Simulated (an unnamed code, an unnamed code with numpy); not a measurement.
Computed results, one entry a study.

## Carriers in Zn2SeS ([001] superlattice of 4 + 4 monolayers, cell built by hand)

Symmetry: P-4m2, No. 115, tetragonal system. Conventional cell: a = 3.913 Å, b = 3.913 Å, c = 22.069 Å, α = 90.00°, β = 90.00°, γ = 90.00°. Zn has 2 S at 2.35 Å and 2 Se at 2.44 Å nearest. Nearest to Se lie 4 Zn at 2.44 Å. Zn has 4 Se at 2.44 Å nearest. Nearest to Zn lie 4 Se at 2.44 Å. Nearest to S lie 4 Zn at 2.35 Å. Farther neighbours and most contacts between anions are not listed.

```yaml
method: DFT r2SCAN, scalar-relativistic, plane waves, PAW; PAW set soft_1
program: the unnamed code and the unnamed code with numpy post-processing
settings_of_one_run: cutoff 500 eV, 6×6×1 k-mesh, fixed occupations, PAW set soft 1
cost: 6 runs, 27 min in all on 4 threads of Intel Xeon at 2.50GHz (Skylake/Cascade Lake), shared host (the runs of this entry)
notes: The structure was built from a prototype and need not be the compound’s stable phase. Semilocal functionals usually give gaps that are too small, and light masses that are too light along with them. Spin–orbit coupling is left out, which can shift and split bands of the heavier elements. The cell was built by hand with ideal stacking and relaxed free-standing, without a substrate.
gap: 2.100 eV, direct
valence_band_maximum: Γ
conduction_band_minimum: Γ
electron_masses_m: 0.153, 0.153, 0.157
hole_masses_along_100_from_the_top_branch_down_m: 4.94, 0.155
hole_masses_along_001_from_the_top_branch_down_m: 1.69, 1.69
seebeck_coefficient_at_300_k_p_type_1e19_cm_minus3_x_y_z: 396, 396, 311 µV/K
```

Zn2SeS ([001] superlattice of 4 + 4 monolayers, cell built by hand) has a direct gap of 2.10 eV at this level, from Γ to Γ, with conductivity masses of 0.15 mₑ (from the curvature) for electrons and 1.2 mₑ (thermal average) for holes. The conduction valley is nearly isotropic.

[Launcher and loader lines and one remark on files are left out of these logs.]

[Logs are printed without paths, hosts, clocks, repeated set-up lines and the standing remarks that a program may print on its own settings, such as how far it seeks lower states.]

[Hosts, paths, dates, database ids (printed as entryN), source tags and the programs' standing remarks are cut or masked in the printed files.]
